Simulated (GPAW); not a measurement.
# Calculated records

```xyz
7
Lattice="2.980 0.000 0.000 1.490 2.581 0.000 0.000 0.000 34.861" Properties=species:S:1:pos:R:3 subject="STM contrast on a 7-layer slab of Cd(0001)" method="GPAW, PAW setups; slab in vacuum (and 1 further level or step)" program="GPAW 26.7.0" settings_of_one_run="mode pw, cutoff 400 eV, PBE, k mesh (12, 12), fermi-dirac smearing, smearing width 0.1 eV, nbands 160, dipole on, probe 6.8 Å, height 3 Å, STM (-1, 1) V" cost="2 runs, 39 min in all on 1 thread of Intel Xeon 6975P-C (Granite Rapids), shared host (the runs of this entry)" notes="The images are of Tersoff-Hamann type: an s-wave tip, no tip-sample forces, heights closer than in a microscope. The in-plane lattice was kept as typed, which isn’t the functional’s own and leaves some strain; spin-orbit coupling and temperature are left out." work_function_upper_and_lower_face="3.757 and 3.771 eV" dipole_along_the_normal="-5.3e-4 e Å, near the numerical noise" corrugation_at_minus_1_v="0.0477 Å" corrugation_at_1_v="0.112 Å"
Cd    0.000    0.000    9.000
Cd    2.980    1.720   11.810
Cd    0.000    0.000   14.620
Cd    2.980    1.720   17.552
Cd    0.000    0.000   20.488
Cd    2.980    1.720   23.412
Cd    0.000    0.000   26.319
```

[Logs are printed without paths, hosts, clocks, repeated set-up lines and the standing remarks that a program may print on its own settings, such as how far it seeks lower states.]

[Hosts, paths, dates, database ids (printed as entryN), source tags and the programs' standing remarks are cut or masked in the printed files.]
